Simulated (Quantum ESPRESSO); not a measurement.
# arsenene, 1 layer, stepped through biaxial strain, part 2 of 6

Wanted: a table for arsenene, 1 layer against biaxial strain, and what can be fitted to it.

Quantum ESPRESSO 7.5; plane-wave DFT, PBE, GBRV ultrasoft pseudopotentials.

So far. Step 2 (Relaxing cell and ions of the reference):  The last row is no step: it is a fresh SCF in the final cell with a new plane-wave basis, -0 meV from the row before.

### 3. Relaxing the ions, -4 %

File m0.relax.in:

```
&control
  prefix = 'm0.relax'
  outdir = './out'
  pseudo_dir = './pseudo'
  nstep = 40
  forc_conv_thr = 0.0003
  calculation = 'relax'
  tstress = .true.
/
&system
  ibrav = 0
  nat = 2
  ntyp = 1
  ecutwfc = 50
  ecutrho = 250
  occupations = 'smearing'
  smearing = 'fd'
  degauss = 0.002
/
&electrons
  conv_thr = 1e-09
  mixing_beta = 0.4
  electron_maxstep = 120
  mixing_mode = 'plain'
/
&ions
/
ATOMIC_SPECIES
  As  74.9216  as_pbe_v1.uspp.F.UPF
CELL_PARAMETERS angstrom
  3.46575329280000 0.00000000000000 0.00000000000000
  -1.73287664640000 3.00143039424000 0.00000000000000
  0.00000000000000 0.00000000000000 16.40000000000000
ATOMIC_POSITIONS crystal
  As  0.666666666700 0.333333333300 0.457398457800
  As  0.333333333300 0.666666666700 0.542601542200
K_POINTS automatic
  12 12 1 0 0 0
```

The run is started by

```bash
$ OMP_NUM_THREADS=1 mpirun -n 4 pw.x -nk 4 -in m0.relax.in > m0.relax.out
```

What it wrote:

```text
[banner, memory and clock lines left out]
Program PWSCF v.7.5 starts
[citation notice left out]

[...]
Message from routine setup:
[...]
bravais-lattice index     =            0
     lattice parameter (alat)  =       6.5493  a.u.
     unit-cell volume          =    1151.2413 (a.u.)^3
     number of atoms/cell      =            2
     number of atomic types    =            1
     number of electrons       =        10.00
     number of Kohn-Sham states=            9
     kinetic-energy cutoff     =      50.0000  Ry
     charge density cutoff     =     250.0000  Ry
     scf convergence threshold =      1.0E-09
     mixing beta               =       0.4000
     number of iterations used =            8  plain     mixing
     energy convergence thresh.=      1.0E-04
     force convergence thresh. =      3.0E-04
     Exchange-correlation= SLA  PW   PBE  PBE
                           (   1   4   3   4   0   0   0)
     nstep                     =           40

[...]
PseudoPot. # 1 for As read from file:
     ./pseudo/as_pbe_v1.uspp.F.UPF
     Pseudo is Ultrasoft + core correction, Zval =  5.0
     Generated by new atomic code, or converted to UPF format
     Using radial grid of  875 points,  6 beta functions with:
                l(1) =   0
                l(2) =   0
                l(3) =   1
                l(4) =   1
                l(5) =   2
                l(6) =   2
     Q(r) pseudized with  8 coefficients,  rinner =    1.300   1.300   1.300
                                                       1.300   1.300

     atomic species   valence    mass     pseudopotential
     As                5.00    74.92160     As( 1.00)

     12 Sym. Ops., with inversion, found

[...]
number of k points=    19  Fermi-Dirac smearing, width (Ry)=  0.0020
[...]
Dense  grid:    76979 G-vectors     FFT dimensions: (  36,  36, 160)

     Smooth grid:    54961 G-vectors     FFT dimensions: (  30,  30, 144)

     Initial potential from superposition of free atoms

     starting charge       9.9995, renormalised to      10.0000

     negative rho (up, down):  7.665E-05 0.000E+00
     Starting wfcs are    8 randomized atomic wfcs +    1 random wfcs

     per-process dynamical memory:    50.7 Mb

     Self-consistent Calculation

     iteration #  1     ecut=    50.00 Ry     beta= 0.40
     Davidson diagonalization with overlap
     ethr =  1.00E-02,  avg # of iterations =  4.9

     Threshold (ethr) on eigenvalues was too large:
     Diagonalizing with lowered threshold

     Davidson diagonalization with overlap
     ethr =  2.34E-04,  avg # of iterations =  3.4

     negative rho (up, down):  1.321E-05 0.000E+00

     total energy              =     -80.53651939 Ry
     estimated scf accuracy    <       0.02308260 Ry

     iteration #  2     ecut=    50.00 Ry     beta= 0.40
[...]
negative rho (up, down):  3.296E-05 0.000E+00

[...]
total energy              =     -80.53614651 Ry
     estimated scf accuracy    <       0.00633786 Ry

     iteration #  3     ecut=    50.00 Ry     beta= 0.40
[...]
negative rho (up, down):  4.704E-05 0.000E+00

[...]
total energy              =     -80.53667468 Ry
     estimated scf accuracy    <       0.00023544 Ry

     iteration #  4     ecut=    50.00 Ry     beta= 0.40
[...]
negative rho (up, down):  5.887E-05 0.000E+00

[...]
total energy              =     -80.53681704 Ry
     estimated scf accuracy    <       0.00001858 Ry

     iteration #  5     ecut=    50.00 Ry     beta= 0.40
[...]
negative rho (up, down):  6.692E-05 0.000E+00

[...]
total energy              =     -80.53682751 Ry
     estimated scf accuracy    <       0.00001305 Ry

     iteration #  6     ecut=    50.00 Ry     beta= 0.40
[...]
negative rho (up, down):  7.221E-05 0.000E+00

[...]
total energy              =     -80.53682861 Ry
     estimated scf accuracy    <       0.00000178 Ry

     iteration #  7     ecut=    50.00 Ry     beta= 0.40
[...]
negative rho (up, down):  7.559E-05 0.000E+00

[...]
total energy              =     -80.53682916 Ry
     estimated scf accuracy    <       0.00000068 Ry

     iteration #  8     ecut=    50.00 Ry     beta= 0.40
[...]
negative rho (up, down):  7.746E-05 0.000E+00

[...]
total energy              =     -80.53682937 Ry
     estimated scf accuracy    <       0.00000004 Ry

     iteration #  9     ecut=    50.00 Ry     beta= 0.40
[...]
negative rho (up, down):  7.863E-05 0.000E+00

[...]
total energy              =     -80.53682942 Ry
     estimated scf accuracy    <          9.7E-09 Ry

     iteration # 10     ecut=    50.00 Ry     beta= 0.40
[...]
negative rho (up, down):  8.036E-05 0.000E+00

[...]
End of self-consistent calculation

          k = 0.0000 0.0000 0.0000 (  6939 PWs)   bands (ev):

   -16.4370  -9.6961  -3.1724  -2.0115  -2.0115   0.3650   1.5969   1.5969
     2.5137

          k = 0.0000 0.0962 0.0000 (  6909 PWs)   bands (ev):

   -16.3339  -9.6552  -3.1105  -3.0095  -2.2589   0.8624   1.5508   1.8417
     2.6880

[...]
the Fermi energy is    -1.3391 ev

!    total energy              =     -80.53682942 Ry
     estimated scf accuracy    <          3.5E-11 Ry
     smearing contrib. (-TS)   =      -0.00000000 Ry
     internal energy E=F+TS    =     -80.53682942 Ry

     The total energy is F=E-TS. E is the sum of the following terms:
     one-electron contribution =    -106.30061976 Ry
     hartree contribution      =      55.19739652 Ry
     xc contribution           =     -63.10455609 Ry
     ewald contribution        =      33.67094991 Ry

     convergence has been achieved in  10 iterations

     negative rho (up, down):  8.036E-05 0.000E+00

     Forces acting on atoms (cartesian axes, Ry/au):

     atom    1 type  1   force =     0.00000000    0.00000000   -0.02309766
     atom    2 type  1   force =    -0.00000000   -0.00000000    0.02309766

     Total force =     0.032665     Total SCF correction =     0.000000

     Computing stress (Cartesian axis) and pressure

[...]
smearing contrib. (-TS)   =      -0.00000000 Ry
     internal energy E=F+TS    =     -80.53757323 Ry

     The total energy is F=E-TS. E is the sum of the following terms:
     one-electron contribution =    -105.82028249 Ry
     hartree contribution      =      54.97243481 Ry
     xc contribution           =     -63.08811938 Ry
     ewald contribution        =      33.39839382 Ry

     convergence has been achieved in   6 iterations

     negative rho (up, down):  7.903E-05 0.000E+00

     Forces acting on atoms (cartesian axes, Ry/au):

     atom    1 type  1   force =    -0.00000000   -0.00000000   -0.00917134
     atom    2 type  1   force =     0.00000000    0.00000000    0.00917134

     Total force =     0.012970     Total SCF correction =     0.000024

     Computing stress (Cartesian axis) and pressure

     negative rho (up, down):  7.903E-05 0.000E+00
          total   stress  (Ry/bohr**3)                   (kbar)     P=       13.97
   0.00013212  -0.00000000   0.00000000           19.44       -0.00        0.00
  -0.00000000   0.00013212  -0.00000000           -0.00       19.44       -0.00
  -0.00000000  -0.00000000   0.00002060           -0.00       -0.00        3.03

     Energy error            =      7.4E-04 Ry
     Gradient error          =      9.2E-03 Ry/Bohr

     number of scf cycles    =   2
     number of bfgs steps    =   1

     energy             old  =     -80.5368294192 Ry
     energy             new  =     -80.5375732317 Ry

     CASE: energy            _new < energy            _old

     new trust radius        =       0.0152112295 bohr
     new conv_thr            =            7.4E-11 Ry

ATOMIC_POSITIONS (crystal)
As               0.6666666667        0.3333333333        0.4561623487
As               0.3333333333        0.6666666667        0.5438376513

[...]
NEW-OLD atomic charge density approx. for the potential

     negative rho (up, down):  8.068E-05 0.000E+00

     per-process dynamical memory:    54.9 Mb

     Self-consistent Calculation

     iteration #  1     ecut=    50.00 Ry     beta= 0.40
     Davidson diagonalization with overlap
     ethr =  1.00E-06,  avg # of iterations =  6.1

     negative rho (up, down):  7.846E-05 0.000E+00

     total energy              =     -80.53770975 Ry
     estimated scf accuracy    <       0.00003112 Ry

[...]
iteration #  6     ecut=    50.00 Ry     beta= 0.40
[...]
negative rho (up, down):  7.815E-05 0.000E+00

[...]
End of self-consistent calculation

[...]
the Fermi energy is    -1.2301 ev

!    total energy              =     -80.53771560 Ry
     estimated scf accuracy    <          4.9E-11 Ry
     smearing contrib. (-TS)   =      -0.00000000 Ry
     internal energy E=F+TS    =     -80.53771560 Ry

     The total energy is F=E-TS. E is the sum of the following terms:
     one-electron contribution =    -105.50159958 Ry
     hartree contribution      =      54.82294132 Ry
     xc contribution           =     -63.07736266 Ry
     ewald contribution        =      33.21830533 Ry

     convergence has been achieved in   6 iterations

     negative rho (up, down):  7.815E-05 0.000E+00

     Forces acting on atoms (cartesian axes, Ry/au):

     atom    1 type  1   force =     0.00000000    0.00000000   -0.00022125
     atom    2 type  1   force =     0.00000000    0.00000000    0.00022125

     Total force =     0.000313     Total SCF correction =     0.000002

     Computing stress (Cartesian axis) and pressure

     negative rho (up, down):  7.815E-05 0.000E+00
          total   stress  (Ry/bohr**3)                   (kbar)     P=       12.20
   0.00012450  -0.00000000   0.00000000           18.31       -0.00        0.00
   0.00000000   0.00012450   0.00000000            0.00       18.31        0.00
   0.00000000  -0.00000000  -0.00000022            0.00       -0.00       -0.03

     Energy error            =      1.4E-04 Ry
     Gradient error          =      2.2E-04 Ry/Bohr

     number of scf cycles    =   3
     number of bfgs steps    =   2

     energy             old  =     -80.5375732317 Ry
     energy             new  =     -80.5377155962 Ry

     CASE: energy            _new < energy            _old

     new trust radius        =       0.0003760352 bohr
     new conv_thr            =            1.0E-11 Ry

ATOMIC_POSITIONS (crystal)
As               0.6666666667        0.3333333333        0.4561502152
As               0.3333333333        0.6666666667        0.5438497848

[...]
NEW-OLD atomic charge density approx. for the potential

     negative rho (up, down):  7.813E-05 0.000E+00

     per-process dynamical memory:    54.9 Mb

     Self-consistent Calculation

     iteration #  1     ecut=    50.00 Ry     beta= 0.40
     Davidson diagonalization with overlap
     ethr =  1.00E-06,  avg # of iterations =  2.0

     Threshold (ethr) on eigenvalues was too large:
     Diagonalizing with lowered threshold

     Davidson diagonalization with overlap
     ethr =  2.01E-10,  avg # of iterations =  4.1

     negative rho (up, down):  7.813E-05 0.000E+00

     total energy              =     -80.53771568 Ry
     estimated scf accuracy    <       0.00000002 Ry

[...]
iteration #  4     ecut=    50.00 Ry     beta= 0.40
[...]
negative rho (up, down):  7.813E-05 0.000E+00

[...]
End of self-consistent calculation

          k = 0.0000 0.0000 0.0000 (  6939 PWs)   bands (ev):

   -16.2223  -9.7632  -3.2475  -1.7885  -1.7885   0.4865   1.6788   1.6788
     2.5488

          k = 0.0000 0.0962 0.0000 (  6909 PWs)   bands (ev):

   -16.1197  -9.7204  -3.1841  -2.7869  -2.0357   0.9578   1.6009   1.9068
     2.6765

[...]
the Fermi energy is    -1.2290 ev

!    total energy              =     -80.53771568 Ry
     estimated scf accuracy    <          8.8E-12 Ry
     smearing contrib. (-TS)   =      -0.00000000 Ry
     internal energy E=F+TS    =     -80.53771568 Ry

     The total energy is F=E-TS. E is the sum of the following terms:
     one-electron contribution =    -105.49370183 Ry
     hartree contribution      =      54.81923811 Ry
     xc contribution           =     -63.07709965 Ry
     ewald contribution        =      33.21384769 Ry

     convergence has been achieved in   4 iterations

     negative rho (up, down):  7.813E-05 0.000E+00

     Forces acting on atoms (cartesian axes, Ry/au):

     atom    1 type  1   force =    -0.00000000   -0.00000000   -0.00000295
     atom    2 type  1   force =     0.00000000    0.00000000    0.00000295

     Total force =     0.000004     Total SCF correction =     0.000001
     SCF correction compared to forces is large: reduce conv_thr to get better values

     Computing stress (Cartesian axis) and pressure

     negative rho (up, down):  7.813E-05 0.000E+00
          total   stress  (Ry/bohr**3)                   (kbar)     P=       12.16
   0.00012432  -0.00000000   0.00000000           18.29       -0.00        0.00
   0.00000000   0.00012432  -0.00000000            0.00       18.29       -0.00
  -0.00000000   0.00000000  -0.00000073           -0.00        0.00       -0.11

     Energy error            =      8.1E-08 Ry
     Gradient error          =      2.9E-06 Ry/Bohr

     bfgs converged in   4 scf cycles and   3 bfgs steps
     (criteria: energy <  1.0E-04 Ry, force <  3.0E-04 Ry/Bohr)

     End of BFGS Geometry Optimization

     Final energy             =     -80.5377156774 Ry

     File ./out/m0.relax.bfgs deleted, as requested
Begin final coordinates

ATOMIC_POSITIONS (crystal)
As               0.6666666667        0.3333333333        0.4561502152
As               0.3333333333        0.6666666667        0.5438497848
End final coordinates

[...]
```

Wall time 27 s (4 MPI ranks of Arm Neoverse V1, shared host); peak memory 0.55 GiB; 1.8 min of CPU time.

Relaxation path:

| step | energy less that of the first step (eV) | largest force (eV/Å) |
| --- | --- | --- |
| 1 | 0.0000 | 0.5939 |
| 2 | -0.0101 | 0.2358 |
| 3 | -0.0121 | 0.0057 |
| 4 | -0.0121 | 0.0001 |

The atoms that moved most (Å):

| atom | dx | dy | dz | length |
| --- | --- | --- | --- | --- |
| As1 | 0.000 | 0.000 | -0.020 | 0.020 |
| As2 | 0.000 | 0.000 | 0.020 | 0.020 |

The relaxed structure:

```xyz
2
Lattice="3.4658 0.0000 0.0000 -1.7329 3.0014 0.0000 0.0000 0.0000 16.4000" Properties=species:S:1:pos:R:3
As    1.7329    1.0005    7.4809
As    0.0000    2.0010    8.9191
```

The relaxation lowers the energy by 6 meV an atom.

Numbers from this step:

```
free energy  : -1095.7714 eV
Fermi energy : -1.229 eV
```

### 4. Self-consistent run, -4 %

The self-consistent run of this member.

File m0.scf.in:

```
&control
  prefix = 'm0.scf'
  outdir = './out'
  pseudo_dir = './pseudo'
  calculation = 'scf'
  tprnfor = .true.
/
&system
  ibrav = 0
  nat = 2
  ntyp = 1
  ecutwfc = 40
  ecutrho = 200
  occupations = 'smearing'
  smearing = 'fd'
  degauss = 0.002
  nbnd = 9
/
&electrons
  conv_thr = 1e-09
  mixing_beta = 0.4
  electron_maxstep = 120
  mixing_mode = 'plain'
/
ATOMIC_SPECIES
  As  74.9216  as_pbe_v1.uspp.F.UPF
CELL_PARAMETERS angstrom
  3.46575329280000 0.00000000000000 0.00000000000000
  -1.73287664640000 3.00143039424000 0.00000000000000
  0.00000000000000 0.00000000000000 16.40000000000000
ATOMIC_POSITIONS crystal
  As  0.666666666700 0.333333333300 0.456150215200
  As  0.333333333300 0.666666666700 0.543849784800
K_POINTS automatic
  12 12 1 0 0 0
```

The run is started by

```bash
$ OMP_NUM_THREADS=1 mpirun -n 4 pw.x -nk 4 -in m0.scf.in > m0.scf.out
```

What it wrote:

```text
[banner, memory and clock lines left out]
Program PWSCF v.7.5 starts
[citation notice left out]

[...]
Message from routine setup:
[...]
bravais-lattice index     =            0
     lattice parameter (alat)  =       6.5493  a.u.
     unit-cell volume          =    1151.2413 (a.u.)^3
     number of atoms/cell      =            2
     number of atomic types    =            1
     number of electrons       =        10.00
     number of Kohn-Sham states=            9
     kinetic-energy cutoff     =      40.0000  Ry
     charge density cutoff     =     200.0000  Ry
     scf convergence threshold =      1.0E-09
     mixing beta               =       0.4000
     number of iterations used =            8  plain     mixing
     Exchange-correlation= SLA  PW   PBE  PBE
                           (   1   4   3   4   0   0   0)

[...]
PseudoPot. # 1 for As read from file:
     ./pseudo/as_pbe_v1.uspp.F.UPF
     Pseudo is Ultrasoft + core correction, Zval =  5.0
     Generated by new atomic code, or converted to UPF format
     Using radial grid of  875 points,  6 beta functions with:
                l(1) =   0
                l(2) =   0
                l(3) =   1
                l(4) =   1
                l(5) =   2
                l(6) =   2
     Q(r) pseudized with  8 coefficients,  rinner =    1.300   1.300   1.300
                                                       1.300   1.300

     atomic species   valence    mass     pseudopotential
     As                5.00    74.92160     As( 1.00)

     12 Sym. Ops., with inversion, found

[...]
number of k points=    19  Fermi-Dirac smearing, width (Ry)=  0.0020
[...]
Dense  grid:    54961 G-vectors     FFT dimensions: (  30,  30, 144)

     Smooth grid:    39407 G-vectors     FFT dimensions: (  27,  27, 125)

     Initial potential from superposition of free atoms

     starting charge       9.9995, renormalised to      10.0000

     negative rho (up, down):  8.632E-05 0.000E+00
     Starting wfcs are    8 randomized atomic wfcs +    1 random wfcs

     per-process dynamical memory:    35.8 Mb

     Self-consistent Calculation

     iteration #  1     ecut=    40.00 Ry     beta= 0.40
     Davidson diagonalization with overlap
     ethr =  1.00E-02,  avg # of iterations =  4.9

     Threshold (ethr) on eigenvalues was too large:
     Diagonalizing with lowered threshold

     Davidson diagonalization with overlap
     ethr =  2.31E-04,  avg # of iterations =  3.4

     negative rho (up, down):  1.292E-04 0.000E+00

     total energy              =     -80.53719704 Ry
     estimated scf accuracy    <       0.02294878 Ry

     iteration #  2     ecut=    40.00 Ry     beta= 0.40
[...]
negative rho (up, down):  1.690E-04 0.000E+00

[...]
total energy              =     -80.53698845 Ry
     estimated scf accuracy    <       0.00603622 Ry

     iteration #  3     ecut=    40.00 Ry     beta= 0.40
[...]
negative rho (up, down):  1.774E-04 0.000E+00

[...]
total energy              =     -80.53742484 Ry
     estimated scf accuracy    <       0.00029260 Ry

     iteration #  4     ecut=    40.00 Ry     beta= 0.40
[...]
c_bands:  1 eigenvalues not converged
[...]
negative rho (up, down):  1.819E-04 0.000E+00

[...]
total energy              =     -80.53751527 Ry
     estimated scf accuracy    <       0.00001177 Ry

     iteration #  5     ecut=    40.00 Ry     beta= 0.40
[...]
negative rho (up, down):  1.851E-04 0.000E+00

[...]
total energy              =     -80.53752906 Ry
     estimated scf accuracy    <       0.00000354 Ry

     iteration #  6     ecut=    40.00 Ry     beta= 0.40
[...]
negative rho (up, down):  1.878E-04 0.000E+00

[...]
total energy              =     -80.53753001 Ry
     estimated scf accuracy    <       0.00000022 Ry

     iteration #  7     ecut=    40.00 Ry     beta= 0.40
[...]
negative rho (up, down):  1.896E-04 0.000E+00

[...]
total energy              =     -80.53753008 Ry
     estimated scf accuracy    <       0.00000004 Ry

     iteration #  8     ecut=    40.00 Ry     beta= 0.40
[...]
negative rho (up, down):  1.906E-04 0.000E+00

[...]
total energy              =     -80.53753010 Ry
     estimated scf accuracy    <       0.00000001 Ry

     iteration #  9     ecut=    40.00 Ry     beta= 0.40
[...]
negative rho (up, down):  1.924E-04 0.000E+00

[...]
End of self-consistent calculation

          k = 0.0000 0.0000 0.0000 (  4971 PWs)   bands (ev):

   -16.2235  -9.7625  -3.2471  -1.7891  -1.7891   0.4859   1.6784   1.6784
     2.5678

          k = 0.0000 0.0962 0.0000 (  4963 PWs)   bands (ev):

   -16.1209  -9.7197  -3.1838  -2.7876  -2.0363   0.9576   1.6018   1.9066
     2.7432

[...]
the Fermi energy is    -1.2276 ev

!    total energy              =     -80.53753010 Ry
     estimated scf accuracy    <          4.4E-10 Ry
     smearing contrib. (-TS)   =      -0.00000000 Ry
     internal energy E=F+TS    =     -80.53753010 Ry

     The total energy is F=E-TS. E is the sum of the following terms:
     one-electron contribution =    -105.49149298 Ry
     hartree contribution      =      54.81874623 Ry
     xc contribution           =     -63.07863100 Ry
     ewald contribution        =      33.21384766 Ry

     convergence has been achieved in   9 iterations

     negative rho (up, down):  1.924E-04 0.000E+00

     Forces acting on atoms (cartesian axes, Ry/au):

     atom    1 type  1   force =    -0.00000000   -0.00000000   -0.00023175
     atom    2 type  1   force =     0.00000000    0.00000000    0.00023175

     Total force =     0.000328     Total SCF correction =     0.000017

[...]
```

Run time: 7 s. Hardware: 4 MPI ranks; peak memory 0.3 GiB.

This step gave:

```
free energy                          : -1095.7689 eV
Fermi energy                         : -1.228 eV
valence top, on the run's zero       : -1.789 eV
conduction bottom, on the run's zero : -0.6549 eV
gap by band count                    : 1.134 eV
```

(Part 2 of 6 ends here.)

[Logs are printed without paths, hosts, clocks, repeated set-up lines and the standing remarks that a program may print on its own settings, such as how far it seeks lower states.]

[Hosts, paths, dates, database ids (printed as entryN), source tags and the programs' standing remarks are cut or masked in the printed files.]

[Maps of the electrostatic potential energy from the unnamed code leave out the sawtooth potential of an applied field or a dipole correction, so their vacuum need not be flat; planar profiles and work functions include it.]
